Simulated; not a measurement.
## Band extrema and thermoelectric coefficients of Al7GaN8 (alloy, x = 0.125, one random ordering in a cell of 16 atoms, cell built by hand)

How do electrons and holes move in Al7GaN8 (alloy, x = 0.125, one random ordering in a cell of 16 atoms, cell built by hand)? Find the band edges, their curvature and the transport coefficients against doping.

Calculated with an electronic-structure code; DFT r2SCAN, scalar-relativistic, plane waves, PAW; PAW set soft_1.

The structure was built from a prototype and need not be the compound's stable phase.

**1. The structure**

Symmetry: F-43m, No. 216, cubic system. Conventional cell: a = 8.790 Å, b = 8.790 Å, c = 8.790 Å, α = 90.00°, β = 90.00°, γ = 90.00°. Al has 4 N at 1.90 Å nearest. Nearest to Al lie 4 N at 1.90 Å. Nearest to Ga lie 4 N at 1.90 Å. N has 4 Al at 1.90 Å nearest. N has 3 Al at 1.90 Å and 1 Ga at 1.90 Å nearest. Farther neighbours and most contacts between anions are not listed.

Coordinates:

```cif
data_structure
_symmetry_space_group_name_H-M 'F-43m'
_symmetry_Int_Tables_number 216
_cell_length_a 8.7900
_cell_length_b 8.7900
_cell_length_c 8.7900
_cell_angle_alpha 90.000
_cell_angle_beta 90.000
_cell_angle_gamma 90.000
_cell_volume 679.15
loop_
_atom_site_label
_atom_site_type_symbol
_atom_site_symmetry_multiplicity
_atom_site_Wyckoff_symbol
_atom_site_fract_x
_atom_site_fract_y
_atom_site_fract_z
_atom_site_occupancy
Al1 Al 4 a 0.00000 0.00000 0.00000 1
Al2 Al 24 g 0.75000 0.25000 0.00000 1
Ga1 Ga 4 b 0.50000 0.00000 0.00000 1
N1 N 16 e 0.12500 0.37500 0.37500 1
N2 N 16 e 0.62500 0.12500 0.12500 1
```

**2. A first look on a coarse mesh**

A cheap first run: it tells metal from semiconductor and sets the mesh and the occupations of what follows.

Contents of input.yaml:

```yaml
crystal:
  lattice:
    - [0.0, 4.395, 4.395]
    - [4.395, 0.0, 4.395]
    - [4.395, 4.395, 0.0]
  atoms:
    - { symbol: Al, position: [0.0, 0.0, 0.0] }
    - { symbol: Al, position: [0.0, 0.5, 0.0] }
    - { symbol: Al, position: [0.5, 0.5, 0.0] }
    - { symbol: Al, position: [0.5, 0.0, 0.0] }
    - { symbol: Al, position: [0.0, 0.5, 0.5] }
    - { symbol: Al, position: [0.0, 0.0, 0.5] }
    - { symbol: Al, position: [0.5, 0.0, 0.5] }
    - { symbol: Ga, position: [0.5, 0.5, 0.5] }
    - { symbol: "N", position: [0.875, 0.375, 0.875] }
    - { symbol: "N", position: [0.875, 0.875, 0.875] }
    - { symbol: "N", position: [0.375, 0.875, 0.875] }
    - { symbol: "N", position: [0.375, 0.375, 0.875] }
    - { symbol: "N", position: [0.875, 0.875, 0.375] }
    - { symbol: "N", position: [0.875, 0.375, 0.375] }
    - { symbol: "N", position: [0.375, 0.375, 0.375] }
    - { symbol: "N", position: [0.375, 0.875, 0.375] }
kpoints:
  mp_grid: { grid: [4, 4, 4] }
hamiltonian:
  xc: r2scan
  pseudopotentials: { kind: paw, paw: { folder: soft_1 } }
scf:
  occupations: { method: gaussian, width: 0.1 }
output:
  forces: true
  stress: true
  eigenvalues: true
basis:
  ecutwfc: 600.0
```

Command:

```sh
$ dft run input.yaml --threads 4 --pin off --max-ram 10240MiB --backend cpu --events-out ev --progress --plain --runs-dir out
```

Numbers of over 12 decimals in the logs are rounded to 6 here.

Log:

```text
Engine: dft, x86_64-unknown-linux-gnu
Pseudopotentials: kind: paw
Pseudopotential: Al, paw, valence charge 3, recommended cutoff 500 eV (meta_gga), soft_1/Al.paw
Pseudopotential: Ga, paw, valence charge 13, recommended cutoff 500 eV (meta_gga), soft_1/Ga.paw
Pseudopotential: N, paw, valence charge 5, recommended cutoff 500 eV (meta_gga), soft_1/N.paw
Functional definition: r2SCAN
  parameter k0 = 0.174
  parameter k1 = 0.065
  parameter a1 = 4.9479
  exchange = r2scan_x(k0 = k0, k1 = k1, a1 = a1)
  correlation = r2scan_c
Crystal: 16 atoms, lattice volume = 169.788 Å³
Basis set: ecut = 600 eV, 5769 PW (Γ), exchange–correlation on 200×200×200 points (64 copies of the dense FFT grid, shifted against one another)
Bands: 53, of which v1, the nominal top of the filled ones, is band 37 counted from 1 (36 counted from 0)
Symmetry: 24 space group operations
Space group: F-43m (ITA 216), of the structure as read, at distance tolerance 5.5e-5 Å
k-points: 8 of 64 (time reversal used)
Non-local potential: Al, projectors of the file, l = 0: 2, l = 1: 2, l = 2: 1
Non-local potential: Ga, projectors of the file, l = 0: 2, l = 1: 2, l = 2: 3, l = 3: 1
Non-local potential: N, projectors of the file, l = 0: 2, l = 1: 2, l = 2: 1
PAW form: soft (Blöchl's): semilocal exchange-correlation on the pseudo side does not see the compensation charge
PAW frozen core: Al, regenerated for the run's functional (the file was generated under x = pbe(κ = 0.804, μ = 0.219515), c = pbe(β = 0.066725))
PAW frozen core: Ga, regenerated for the run's functional (the file was generated under x = pbe(κ = 0.804, μ = 0.219515), c = pbe(β = 0.066725))
PAW frozen core: N, regenerated for the run's functional (the file was generated under x = pbe(κ = 0.804, μ = 0.219515), c = pbe(β = 0.066725))
PAW one-centre angular grid: Al, 302 points (default); XC on 160 Gauss nodes
PAW one-centre angular grid: Ga, 590 points (default); XC on 160 Gauss nodes
PAW one-centre angular grid: N, 302 points (default); XC on 160 Gauss nodes
Initial density: superposition of atomic densities (chi_scale 0.1, normalization cell, long waves kept (reshape's long-wave potential 0.09 eV rms))
Initial wavefunctions: pseudopotential atomic-orbital guess
Functional: x = r2scan, c = r2scan; τ floored in thin density (d = 2e-4 eV/Å³)
SCF iter   1: F=—  HF=-10682.967353 eV  |F-HF|=—  |Δ(HF+E_count)|=         —  Δρ=1.33e-1  dr2=3.43e1  dr2_τ=3.87e0  ethr=3.10e-3  ⟨swp⟩=7.4  Hψ=1896  notcnv=0  defer=9
preconditioner: auto → Resta (q_TF=auto, 2.376 Å⁻¹)  ε∞=3.3  [insulator: Δε(μ)=5.119 eV  Ē_g=16.268 eV  σ=0.100 eV  W_gap=1.00  n_scr=50 (ndim 8)  ℏωp=24.5 eV  f_vac=0.000  D(μ)=0.00/eV (n_scr^D=0)  ε∞_Penn≈3.3]
SCF iter   2: F=—  HF=-10674.702347 eV  |F-HF|=—  |Δ(HF+E_count)|=    8.27e0  Δρ=4.85e-2  dr2=2.65e0  dr2_τ=7.16e-1  ethr=3.10e-3  ⟨swp⟩=3.5  Hψ=942  notcnv=0  defer=80
SCF iter   3: F=—  HF=-10675.296018 eV  |F-HF|=—  |Δ(HF+E_count)|=   5.94e-1  Δρ=2.33e-2  dr2=6.31e-1  dr2_τ=3.38e-2  ethr=3.10e-3  ⟨swp⟩=3.0  Hψ=590  notcnv=0  defer=24
automatic band count: iteration 3 solves 46 bands in place of 53: the levels show a gap, and the empty bands left out lie too high to hold charge; the band table lists the bands solved (type scf.n_extra_bands for more)
SCF iter   4: F=—  HF=-10675.342757 eV  |F-HF|=—  |Δ(HF+E_count)|=   4.67e-2  Δρ=3.37e-3  dr2=9.76e-3  dr2_τ=7.61e-4  ethr=8.52e-4  ⟨swp⟩=3.2  Hψ=689  notcnv=0  defer=16
automatic band count: iteration 4 solves 45 bands in place of 46: the levels show a gap, and the empty bands left out lie too high to hold charge; the band table lists the bands solved (type scf.n_extra_bands for more)
SCF iter   5: F=—  HF=-10675.344972 eV  |F-HF|=—  |Δ(HF+E_count)|=   2.21e-3  Δρ=1.01e-3  dr2=1.55e-3  dr2_τ=1.39e-4  ethr=1.32e-5  ⟨swp⟩=2.0  Hψ=637  notcnv=0  defer=16
SCF iter   6: F=—  HF=-10675.343956 eV  |F-HF|=—  |Δ(HF+E_count)|=   1.02e-3  Δρ=3.42e-4  dr2=2.49e-4  dr2_τ=1.27e-5  ethr=2.10e-6  ⟨swp⟩=2.0  Hψ=640  notcnv=0  defer=16
SCF iter   7: F=—  HF=-10675.343931 eV  |F-HF|=—  |Δ(HF+E_count)|=   2.48e-5  Δρ=7.73e-5  dr2=6.68e-6  dr2_τ=4.99e-7  ethr=3.36e-7  ⟨swp⟩=2.0  Hψ=620  notcnv=0  defer=16
SCF iter   8: F=—  HF=-10675.343904 eV  |F-HF|=—  |Δ(HF+E_count)|=   2.69e-5  Δρ=3.92e-5  dr2=2.42e-6  dr2_τ=3.57e-7  ethr=9.03e-9  ⟨swp⟩=2.0  Hψ=656  notcnv=0  defer=16
SCF iter   9: F=-10675.343903 eV  HF=-10675.343903 eV  |F-HF|=6.10e-9  |Δ(HF+E_count)|=   7.31e-7  Δρ=7.22e-6  dr2=8.77e-8  dr2_τ=5.46e-9  ethr=1.35e-10  ⟨swp⟩=7.6  Hψ=1785  notcnv=0
SCF 1 converged in 9 iterations: F = -10675.343903 eV  dr2 = 8.77e-8
  greatest PAW one-centre occupation: 0.994 electrons in one spin orbital (limit 2), on the Ga atom at site 7 (counted from 0), in its partial waves of l = 2
SCF converged after 9 iterations
Free energy (F): -10675.343903 eV
Harris-Foulkes:  -10675.343903 eV  (|F-HF|=6.10e-9)
Internal energy: -10675.343903 eV  (E = F + TS)
E sigma→0 (E₀):  -10675.343903 eV
Fermi energy:    8.983636 eV
--- Per-component energies (eV) ---
  E_band       = 46.153925
  E_kinetic    = 1341.942701
  E_local      = -3562.885717  (includes V_loc(G=0)·N_el)
  E_nonlocal   = 251.744979
  E_hartree    = 1776.103762
  E_xc         = -789.075712
  E_vxc        = -964.099996  (∫ρ·V_xc dr)
  E_paw        = -6376.053621  (= ΣΔE_a)
  E_vpaw       = -624.389688  (= ΣTr[D̂ρ^β])
  E_aug_tail   = 0.000083  (compensation charges beyond the density's cutoff)
  E_vtau       = 51.646826  (kinetic-family band-sum trace: ∫τ·v_τ [+ j·A + Jᵃ·Aᵃ] dr)
  E_ewald      = -3315.810037
  E_core_change = -1.310340  (= ΣΔE_core)
  E_smearing   = -0.000000  (= −TS)
  E_closure    = -0.000000  (closes the sum)
  Σ components = -10675.343903   (vs F -10675.343903, Δ=0.00e0)
--- Forces (eV/Å), atoms counted from 1 ---
  atom   1  Al    -0.00000000     0.00000000    -0.00000000
  atom   2  Al    -0.00000000    -0.03546817     0.00000000
  atom   3  Al    -0.00000000     0.00000000     0.03546817
  atom   4  Al    -0.03546817     0.00000000    -0.00000000
  atom   5  Al     0.03546817     0.00000000    -0.00000000
  atom   6  Al    -0.00000000     0.00000000    -0.03546817
  atom   7  Al    -0.00000000     0.03546817     0.00000000
  atom   8  Ga     0.00000000    -0.00000000     0.00000000
  atom   9  N      0.00540284    -0.00540284     0.00540284
  atom  10  N     -0.00540284    -0.00540284    -0.00540284
  atom  11  N     -0.00540284     0.00540284     0.00540284
  atom  12  N      0.67073766     0.67073766    -0.67073766
  atom  13  N      0.00540284     0.00540284    -0.00540284
  atom  14  N     -0.67073766     0.67073766     0.67073766
  atom  15  N     -0.67073766    -0.67073766    -0.67073766
  atom  16  N      0.67073766    -0.67073766     0.67073766
  max |Σ_I F_I| component: 3.33e-16 eV/Å
--- Stress (GPa, compression-positive) ---
       -1.176538       0.000000      -0.000000
       -0.000000      -1.176538       0.000000
       -0.000000       0.000000      -1.176538
  P = ⅓ Tr σ = -1.1765 GPa (-11.765 kbar)
--- Band table (eV; the first three rows and the last of 8) ---
  k-point 0: bands = [... 33 lower, 6.4865, 7.0420, 7.0420, 7.0420, 10.9253, 10.9253, 10.9253, 11.3865, ... 4 higher]
  k-point 1: bands = [... 33 lower, 6.5133, 6.5133, 6.9513, 6.9513, 11.7441, 11.7557, 11.7557, 12.3735, ... 4 higher]
  k-point 2: bands = [... 33 lower, 6.6238, 6.6238, 6.8152, 6.8152, 13.2744, 13.4304, 13.4304, 13.4506, ... 4 higher]
  k-point 7: bands = [... 33 lower, 6.2911, 6.3012, 6.3031, 6.4792, 14.0324, 14.1330, 14.1989, 14.2159, ... 4 higher]
```

Elapsed: 11 s, on 4 threads of Intel Xeon at 2.50GHz (Skylake/Cascade Lake), shared host; peak memory 0.99 GiB; 38 s of CPU time.

The column dr2 measures how far the density is from self-consistency, as an energy; F and HF (Harris–Foulkes) agree once it is small.

Numbers from this step:

| Item | Value |
| --- | --- |
| free energy | -10675.3439 eV |
| pressure | -1.177 GPa |
| energy per atom | -667.2090 eV |
| volume per atom | 10.61 Å³/atom |
| VBM k | 0, 0, 0 |
| CBM k | 0, 0, 0 |
| gap on the ground-state mesh | 3.883 eV |
| direct gap on the ground-state mesh | 3.883 eV |

Force by atom:

```tsv
atom	x (eV/Å)	y (eV/Å)	z (eV/Å)	size
Al1	0.00	0.00	0.00	0.00
Al2	0.00	-0.04	0.00	0.04
Al3	0.00	0.00	0.04	0.04
Al4	-0.04	0.00	0.00	0.04
Al5	0.04	0.00	0.00	0.04
Al6	0.00	0.00	-0.04	0.04
Al7	0.00	0.04	0.00	0.04
Ga8	0.00	0.00	0.00	0.00
N9	0.01	-0.01	0.01	0.01
N10	-0.01	-0.01	-0.01	0.01
N11	-0.01	0.01	0.01	0.01
N12	0.67	0.67	-0.67	1.16
N13	0.01	0.01	-0.01	0.01
N14	-0.67	0.67	0.67	1.16
N15	-0.67	-0.67	-0.67	1.16
N16	0.67	-0.67	0.67	1.16
```

The cell starts stretched (-1.2 GPa), and the mesh shows a gap of 3.88 eV.

**3. Rough relaxation**

The start is far from rest, so a rough relaxation on the coarse mesh comes first.

Edit input.yaml of step 2 so:

```diff
@@ -35 +35,6 @@
   ecutwfc: 600.0
+relax:
+  adjacent_minimum: "off"
+  f_tol: 0.05
+  max_steps: 80
+  cell: { stress_tol: 0.5 }
```

Log:

```text
[...]
Crystal: 16 atoms, lattice volume = 169.788 Å³
Basis set: ecut = 600 eV, 5769 PW (Γ), exchange–correlation on 200×200×200 points (64 copies of the dense FFT grid, shifted against one another)
Bands: 53, of which v1, the nominal top of the filled ones, is band 37 counted from 1 (36 counted from 0)
Symmetry: 24 space group operations
[...]
k-points: 8 of 64 (time reversal used)
[...]
SCF iter   1: F=—  HF=-10682.967354 eV  |F-HF|=—  |Δ(HF+E_count)|=         —  Δρ=1.33e-1  dr2=3.43e1  dr2_τ=3.87e0  ethr=3.10e-3  ⟨swp⟩=7.4  Hψ=1896  notcnv=0  defer=9
[...]
SCF iter   9: F=-10675.343903 eV  HF=-10675.343903 eV  |F-HF|=6.04e-9  |Δ(HF+E_count)|=   7.32e-7  Δρ=7.22e-6  dr2=8.74e-8  dr2_τ=5.50e-9  ethr=1.35e-10  ⟨swp⟩=22.0  Hψ=2705  notcnv=0
SCF 1 converged in 9 iterations: F = -10675.343903 eV  dr2 = 8.74e-8
[...]
relax step   1: F+E_penalty+E_count = -10675.34390334 eV  Δ(F+E_penalty+E_count) = +0.000e0 eV  max|allowed force component| = 6.707e-1 eV/Å  Δτ_max = 0.0000 Å  P = -1.177 GPa  Ω = 169.788 Å³  (9 SCF iters, dr2 threshold 1.00e-7 eV, accepted)
Crystal: 16 atoms, lattice volume = 169.264 Å³
Basis set: ecut = 600 eV, 5673 PW (Γ), exchange–correlation on 200×200×200 points (64 copies of the dense FFT grid, shifted against one another)
[...]
iter 1 solved again at ethr=1.84e-5 eV; its pass at ethr=3.10e-3 eV (dr2=1.36e-2 eV) is discarded
[...]
SCF iter   6: F=-10675.425434 eV  HF=-10675.425434 eV  |F-HF|=4.79e-8  |Δ(HF+E_count)|=   4.43e-7  Δρ=1.20e-5  dr2=2.33e-7  dr2_τ=2.37e-8  ethr=2.16e-9  ⟨swp⟩=11.4  Hψ=2176  notcnv=0
SCF 2 converged in 6 iterations: F = -10675.425434 eV  dr2 = 2.33e-7
relax step   2: F+E_penalty+E_count = -10675.42543356 eV  Δ(F+E_penalty+E_count) = -8.153e-2 eV  max|allowed force component| = 2.695e-1 eV/Å  Δτ_max = 0.0244 Å  P = -0.688 GPa  Ω = 169.264 Å³  energy of the carried Pulay correction = +1.323e-4 eV  (6 SCF iters, dr2 threshold 1.60e-6 eV, accepted)
Crystal: 16 atoms, lattice volume = 168.624 Å³
Basis set: ecut = 600 eV, 5601 PW (Γ), exchange–correlation on 200×200×200 points (64 copies of the dense FFT grid, shifted against one another)
[...]
SCF iter   5: F=-10675.443568 eV  HF=-10675.443568 eV  |F-HF|=1.87e-8  |Δ(HF+E_count)|=   1.26e-6  Δρ=3.20e-5  dr2=1.10e-6  dr2_τ=9.51e-8  ethr=2.16e-9  ⟨swp⟩=11.4  Hψ=2296  notcnv=0
SCF 3 converged in 5 iterations: F = -10675.443568 eV  dr2 = 1.10e-6
relax step   3: F+E_penalty+E_count = -10675.44356801 eV  Δ(F+E_penalty+E_count) = -1.813e-2 eV  max|allowed force component| = 2.287e-2 eV/Å  Δτ_max = 0.0166 Å  P = +0.065 GPa  Ω = 168.624 Å³  energy of the carried Pulay correction = +2.947e-4 eV  (5 SCF iters, dr2 threshold 1.60e-6 eV, accepted)
[...]
SCF iter   4: F=-10675.443283 eV  HF=-10675.443283 eV  |F-HF|=6.17e-10  |Δ(HF+E_count)|=   5.89e-9  Δρ=1.20e-6  dr2=1.75e-9  dr2_τ=4.75e-10  ethr=2.16e-11  ⟨swp⟩=30.6  Hψ=1987  notcnv=0
SCF 4 converged in 4 iterations: F = -10675.443283 eV  dr2 = 1.75e-9
relax step   4: F+E_penalty+E_count = -10675.44328349 eV  Δ(F+E_penalty+E_count) = +2.845e-4 eV  max|allowed force component| = 2.276e-2 eV/Å  Δτ_max = 0.0000 Å  P = +0.064 GPa  Ω = 168.624 Å³  stress off target by 6.36e-2 GPa  SCF on the basis re-selected at this cell (its energy is not comparable with the rows above)  (4 SCF iters)
basis re-selected at this cell: Δ(F+E_penalty+E_count) = +2.845e-4 eV, ΔP = -0.001 GPa vs the last step (what re-selecting the basis moved, of the pressure what is left beyond the Pulay correction that the steps carried, after the strain that the cell walked since its last selection, with what the two solves' SCF thresholds leave and, on support functions, any second-order correction that the steps lacked; it is no m [...]
SCF converged after 4 iterations
Free energy (F): -10675.443283 eV
[...]
Internal energy: -10675.443283 eV  (E = F + TS)
E sigma→0 (E₀):  -10675.443283 eV
Fermi energy:    9.054556 eV
[...]
--- Forces (eV/Å), atoms counted from 1 ---
  atom   1  Al    -0.00000000     0.00000000     0.00000000
  atom   2  Al     0.00000000    -0.02276149     0.00000000
  atom   3  Al    -0.00000000     0.00000000     0.02276149
  atom   4  Al    -0.02276149     0.00000000     0.00000000
  atom   5  Al     0.02276149     0.00000000     0.00000000
  atom   6  Al     0.00000000     0.00000000    -0.02276149
  atom   7  Al    -0.00000000     0.02276149     0.00000000
  atom   8  Ga    -0.00000000    -0.00000000    -0.00000000
  atom   9  N     -0.00226848     0.00226848    -0.00226848
  atom  10  N      0.00226848     0.00226848     0.00226848
  atom  11  N      0.00226848    -0.00226848    -0.00226848
  atom  12  N      0.00898676     0.00898676    -0.00898676
  atom  13  N     -0.00226848    -0.00226848     0.00226848
  atom  14  N     -0.00898676     0.00898676     0.00898676
  atom  15  N     -0.00898676    -0.00898676    -0.00898676
  atom  16  N      0.00898676    -0.00898676     0.00898676
  max |Σ_I F_I| component: 1.02e-16 eV/Å
--- Stress (GPa, compression-positive) ---
        0.063583      -0.000000      -0.000000
       -0.000000       0.063583       0.000000
       -0.000000       0.000000       0.063583
  P = ⅓ Tr σ = 0.0636 GPa (0.636 kbar)
--- Band table (eV; the first three rows and the last of 8) ---
  k-point 0: bands = [... 33 lower, 6.5742, 7.0983, 7.0983, 7.0983, 11.0108, 11.0108, 11.0108, 11.4815, ... 12 higher]
  k-point 1: bands = [... 33 lower, 6.5725, 6.5725, 7.0114, 7.0114, 11.8281, 11.8412, 11.8412, 12.4656, ... 12 higher]
  k-point 2: bands = [... 33 lower, 6.6742, 6.6742, 6.8801, 6.8801, 13.3308, 13.5287, 13.5629, 13.5629, ... 12 higher]
  k-point 7: bands = [... 33 lower, 6.3439, 6.3525, 6.3962, 6.5308, 14.1496, 14.1592, 14.2445, 14.2584, ... 12 higher]
--- Relaxed structure (3 steps of the walk, 3 accepted, 1 SCFs on fresh bases) ---
  F+E_penalty+E_count = -10675.44328349 eV   max|allowed force component| = 2.276e-2 eV/Å   (the final SCF, on the basis selected at the relaxed cell)
  cell:  # Å, volume = 168.6239 Å³
    - [0, 4.384934, 4.384934]
    - [4.384934, 0, 4.384934]
    - [4.384934, 4.384934, 0]
  atoms:
    - { symbol: Al, position: [0, 0, 0] }
    - { symbol: Al, position: [-0.000109201, 0.500109, -0.000109201] }
    - { symbol: Al, position: [0.500109, 0.500109, -0.000109201] }
    - { symbol: Al, position: [0.500109, -0.000109201, -0.000109201] }
    - { symbol: Al, position: [-0.000109201, 0.500109, 0.500109] }
    - { symbol: Al, position: [-0.000109201, -0.000109201, 0.500109] }
    - { symbol: Al, position: [0.500109, -0.000109201, 0.500109] }
    - { symbol: Ga, position: [0.500000, 0.500000, 0.500000] }
    - { symbol: N, position: [0.874919, 0.375242, 0.874919] }
    - { symbol: N, position: [0.874919, 0.874919, 0.874919] }
    - { symbol: N, position: [0.375242, 0.874919, 0.874919] }
    - { symbol: N, position: [0.372309, 0.372309, 0.883072] }
    - { symbol: N, position: [0.874919, 0.874919, 0.375242] }
    - { symbol: N, position: [0.883072, 0.372309, 0.372309] }
    - { symbol: N, position: [0.372309, 0.372309, 0.372309] }
    - { symbol: N, position: [0.372309, 0.883072, 0.372309] }
```

Wall time 46 s (4 threads); peak memory 1 GiB.

Step by step:

```tsv
step	energy less that of the first step (eV)	largest force component (eV/Å)	pressure (GPa)	volume (Å³)
1	0.0000	0.6707	-1.18	169.79
2	-0.0815	0.2695	-0.69	169.26
3	-0.0997	0.0229	0.06	168.62
4*	-0.0994	0.0228	0.06	168.62
```

Relaxation steps marked * repeat the geometry before them on a plane-wave basis chosen anew for their cell, so energy and pressure can jump there.

The run keeps the 24 symmetry operations that it works with, so distortions that break them were not tested.

```tsv
conventional cell, symmetrised	before	after	change
a (Å)	8.790	8.770	-0.2 %
b (Å)	8.790	8.770	-0.2 %
c (Å)	8.790	8.770	-0.2 %
volume (Å³/atom)	10.61	10.54	-0.7 %
```

The atoms that moved most (Å, as changes of fractional coordinates times the final cell):

```tsv
atom	dx	dy	dz	length
N15	-0.024	-0.024	-0.024	0.041
N16	0.024	-0.024	0.024	0.041
N12	0.024	0.024	-0.024	0.041
N14	-0.024	0.024	0.024	0.041
```

The relaxed structure:

```cif
data_structure
_symmetry_space_group_name_H-M 'P 1'
_symmetry_Int_Tables_number 1
_cell_length_a 6.2012
_cell_length_b 6.2012
_cell_length_c 6.2012
_cell_angle_alpha 60.000
_cell_angle_beta 60.000
_cell_angle_gamma 60.000
_cell_volume 168.62
loop_
_atom_site_label
_atom_site_type_symbol
_atom_site_fract_x
_atom_site_fract_y
_atom_site_fract_z
_atom_site_occupancy
Al1 Al 0.00000 0.00000 0.00000 1
Al2 Al 0.99989 0.50011 0.99989 1
Al3 Al 0.50011 0.50011 0.99989 1
Al4 Al 0.50011 0.99989 0.99989 1
Al5 Al 0.99989 0.50011 0.50011 1
Al6 Al 0.99989 0.99989 0.50011 1
Al7 Al 0.50011 0.99989 0.50011 1
Ga8 Ga 0.50000 0.50000 0.50000 1
N9 N 0.87492 0.37524 0.87492 1
N10 N 0.87492 0.87492 0.87492 1
N11 N 0.37524 0.87492 0.87492 1
N12 N 0.37231 0.37231 0.88307 1
N13 N 0.87492 0.87492 0.37524 1
N14 N 0.88307 0.37231 0.37231 1
N15 N 0.37231 0.37231 0.37231 1
N16 N 0.37231 0.88307 0.37231 1
```

Numbers from this step:

```
free energy                         : -10675.4433 eV
pressure                            : 0.06358 GPa
energy per atom                     : -667.2152 eV
volume per atom                     : 10.54 Å³/atom
gap on the ground-state mesh        : 3.913 eV
direct gap on the ground-state mesh : 3.913 eV
```

The relaxation ends with a largest force component of 0.023 eV/Å and a pressure of 0.06 GPa.

[end of part 1 of 3]

[Launcher and loader lines and one remark on files are left out of these logs.]

[Logs are printed without paths, hosts, clocks, repeated set-up lines and the standing remarks that a program may print on its own settings, such as how far it seeks lower states.]

[Hosts, paths, dates, database ids (printed as entryN), source tags and the programs' standing remarks are cut or masked in the printed files.]
